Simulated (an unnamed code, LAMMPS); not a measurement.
# Molecular dynamics of glassy 64SiO2-36Na2O (mol %) (84 atoms), part 3 of 3

Wanted: a short trajectory of glassy 64SiO2-36Na2O (mol %) (84 atoms) with its pair distributions.

unnamed code; Kohn-Sham DFT, PBE, PAW (set soft_2), plane waves.

The cell: 18 Si, 20 Na and 46 O. The quench rate of 10 K/ps far exceeds what a furnace or splat quench reaches. The network of bonds at the start is that of the classical potential that made the cell. Sampling is at Γ alone, for a cell whose shortest periodic width is 10 Å.

So far, density (g/cm³): step 4 (structure statistics late in the run) 2.46.

## Step 5: Single point at the last frame (continued)

The surroundings of O59, picked at random, nearest first, numbered as they follow in the input and with coordinates relative to it.

```tsv
atom	x	y	z	distance (Å)	bonds	Löwdin charge (e)	Fx	Fy	Fz (eV/Å)
O59	0.00	0.00	0.00	0.00	4	-0.84	0.24	-0.59	0.23
Si1	0.79	0.64	1.35	1.69	4	1.71	0.52	2.94	-3.66
Si6	-0.14	0.43	-1.66	1.72	4	1.63	2.34	2.13	1.15
Na31	-1.45	-1.94	-0.02	2.43	3	0.79	-0.12	-0.11	-0.31
O81	-1.64	1.05	-1.69	2.57	3	-0.78	-1.80	0.29	-0.27
O80	0.70	1.88	-1.68	2.61	2	-0.80	-0.24	-1.46	-0.05
O66	2.30	0.07	1.27	2.63	4	-0.82	0.25	0.36	0.21
Na29	2.08	-1.44	-0.79	2.65	6	0.79	0.44	-0.57	-0.21
O78	0.11	0.23	2.70	2.71	3	-0.81	-1.30	-1.28	1.99
O41	0.47	-0.65	-2.62	2.74	4	-0.90	-0.71	-0.45	0.20
O53	0.71	2.38	1.15	2.74	2	-0.77	-0.08	-2.67	0.67
```

The column of bonds counts only the pairs O-Na within 2.93 Å, O-Si within 2.16 Å; other neighbours, such as metal atoms beside each other in a compound, aren't counted, and periodic images can show an atom twice.

## Step 6: Other settings

This functional strengthens the gradient correction of exchange, which tends to weaken binding against PBE. Changed here: hamiltonian.xc = "rpbe", scf.occupations.method = "tetrahedron_uncorrected" and scf.occupations.width removed.

This step: Kohn-Sham DFT, RPBE, PAW (set soft_2), plane waves (unnamed code).

input.yaml reads:

```yaml
crystal:
  lattice:
    - [10.46859, 0.0, 0.0]
    - [0.0, 10.46859, 0.0]
    - [0.0, 0.0, 10.46859]
  atoms:
    [... the 84 atom lines of step 5 ...]
kpoints:
  mp_grid: { grid: [1, 1, 1] }
hamiltonian:
  xc: rpbe
scf:
  occupations: { method: tetrahedron_uncorrected }
output:
  forces: true
  stress: true
  populations: intrinsic
  dos:
    method: { smearing: { sigma: 0.15 } }
    de: 0.1
    projected: { site_lists: { Na: [Na], O: [O], Si: [Si] } }
  eigenvalues: true
```

On the command line:

```
> dft run input.yaml --threads 4 --pin off --max-ram 8192MiB --backend cpu --events-out ev --progress --plain --runs-dir out
```

Numbers of over 12 decimals in the logs are rounded to 6 here.

Log:

```text
Warning: scf.occupations.method: one k-point leaves the tetrahedra no width, so the bands are filled by fermi_dirac at 0.0002 eV. In a gap the Fermi level, from which typed energy windows count, stands in the middle, and a product that sums over its own mesh keeps the tetrahedra and counts from the valence top. [...]
[...]
Crystal: 84 atoms, lattice volume = 1147.267 Å³
Basis set: ecut = 420 eV, 22575 PW (Γ), exchange–correlation on 144×144×144 points (8 copies of the dense FFT grid, shifted against one another)
Bands: 348, of which v1, the nominal top of the filled ones, is band 264 counted from 1 (263 counted from 0)
Symmetry: 1 space group operations
[...]
k-points: 1
[...]
SCF iter   1: F=—  HF=-67543.379049 eV  |F-HF|=—  |Δ(HF+E_count)|=         —  Δρ=4.89e-3  dr2=3.47e-1  ethr=1.77e-3  ⟨swp⟩=6.0  Hψ=1460  notcnv=0  defer=23
[...]
SCF iter  10: F=-67543.311457 eV  HF=-67543.311457 eV  |F-HF|=1.18e-8  |Δ(HF+E_count)|=   2.18e-7  Δρ=2.19e-6  dr2=4.87e-8  ethr=1.89e-11  ⟨swp⟩=14.0  Hψ=1826  notcnv=0
SCF 1 converged in 10 iterations: F = -67543.311457 eV  dr2 = 4.87e-8
[...]
SCF converged after 10 iterations
Free energy (F): -67543.311457 eV
[...]
Internal energy: -67543.311457 eV  (E = F + TS)
E sigma→0 (E₀):  -67543.311457 eV
Fermi energy:    5.677829 eV
[...]
--- Forces (eV/Å), atoms counted from 1 ---
  atom   1  Si     0.52154598     2.98782466    -3.70419369
  atom   2  Si    -0.78541409     1.17082736    -0.80530353
  atom   3  Si     1.04278771    -1.31427134    -0.49642489
  atom   4  Si    -0.83935553    -2.35226172     0.58933328
  atom   5  Si    -2.70811116     1.10586629    -1.06724181
  atom   6  Si     2.36851604     2.11860478     1.13785525
  atom   7  Si     0.69856289    -3.01116359     0.52525534
  atom   8  Si     0.10308183     1.96931268     0.58573450
  atom   9  Si    -1.40150233     0.20180868    -0.21227647
  atom  10  Si    -2.38590462    -0.85868178    -0.89491216
  atom  11  Si    -1.29915331    -0.87635233     1.98521604
  atom  12  Si     1.87383102    -5.32457804    -0.22623467
  atom  13  Si    -0.68488174    -1.06134514    -0.30449802
  atom  14  Si     0.65184042     0.25935601    -1.11053293
[...]
atom  83  O      0.56350653    -0.69754797     0.91645168
  atom  84  O      1.96470766     0.02005027    -1.83363603
  max |Σ_I F_I| component: 9.83e-5 eV/Å
--- Stress (GPa, compression-positive) ---
        5.266456       0.261645      -1.309903
        0.261646       1.669725       1.584530
       -1.309903       1.584528       0.122804
  P = ⅓ Tr σ = 2.3530 GPa (23.530 kbar)
--- Band table (eV) ---
[...]
--- intrinsic populations: 84 sites ---
  site symbol       q [e]
     0     Si      2.2933
     1     Si      2.3046
     2     Si      2.4496
[...]
83      O      7.1063
  spilling = 0.000000 (of n_electrons = 528.000000)
```

Wall time 13 s (4 threads of Arm Neoverse V2, shared host); peak memory 1.4 GiB; 50 s of CPU time.

Notices of the run: tetrahedra set aside.

Geometry and reference: those of the single point at the last frame.

The program set the tetrahedra aside and kept another filling, so they aren't tested. Forces differ from those of the single point at the last frame by 59 meV/Å r.m.s., 4.9 % of their size; the pressure by +2.9 GPa and the gap by +0.15 eV.

## Step 7: Results

```yaml
mean_temperature_second_half: 772.9 K
temperature_swing_second_half: 49.31 K
mean_pressure_second_half: 1.544 GPa
slope_of_the_conserved_energy_against_time_by_least_squares: 0.313 meV/atom/ps
free_energy_per_atom: -801.8313 eV/atom
pressure: -0.5414 GPa
r_m_s_force_component: 1.198 eV/Å
spacing_of_highest_filled_and_lowest_empty_level: 2.079 eV
wall_time_of_the_3_dft_runs: 18 min
```

**Reading.** Over the second half of 200 fs the temperature averages 773 K, rising from about 727 to 810 K (means over the first and last quarter of that half). The conserved energy stays within 0.21 meV/atom, peak to peak. The count of bonds goes from 160 in the first frame to 168 in the last, by one set of cutoffs: 11 pairs passed out of them and 19 came within. The run spans 0.20 ps, too short for its means to be equilibrium values. With the cutoffs above, 40 % of Na atoms have 5, 41 % of O atoms have 4 and all Si atoms have 4 bonded neighbours. 56 % of the oxygens bridge two formers (Si) and 44 % are non-bridging. The highest filled and lowest empty levels differ by 2.08 eV (at Γ alone); a semilocal functional tends to put such gaps too low. In a disordered cell it changes from sample to sample, and tail or defect levels can set it.

**Limits.** The network of bonds at the start is that of the classical potential that made the cell; in DFT 11 of its 160 bonded pairs passed out of the cutoffs and 19 came within them. The stress is far from hydrostatic: its diagonal is 2.4, -1.2, -2.8 GPa, compression counted positive. The pressure of a single frame lacks the kinetic term, about 0.78 GPa here.

[Logs are printed without paths, hosts, clocks, repeated set-up lines and the standing remarks that a program may print on its own settings, such as how far it seeks lower states.]

[Hosts, paths, dates, database ids (printed as entryN), source tags and the programs' standing remarks are cut or masked in the printed files.]
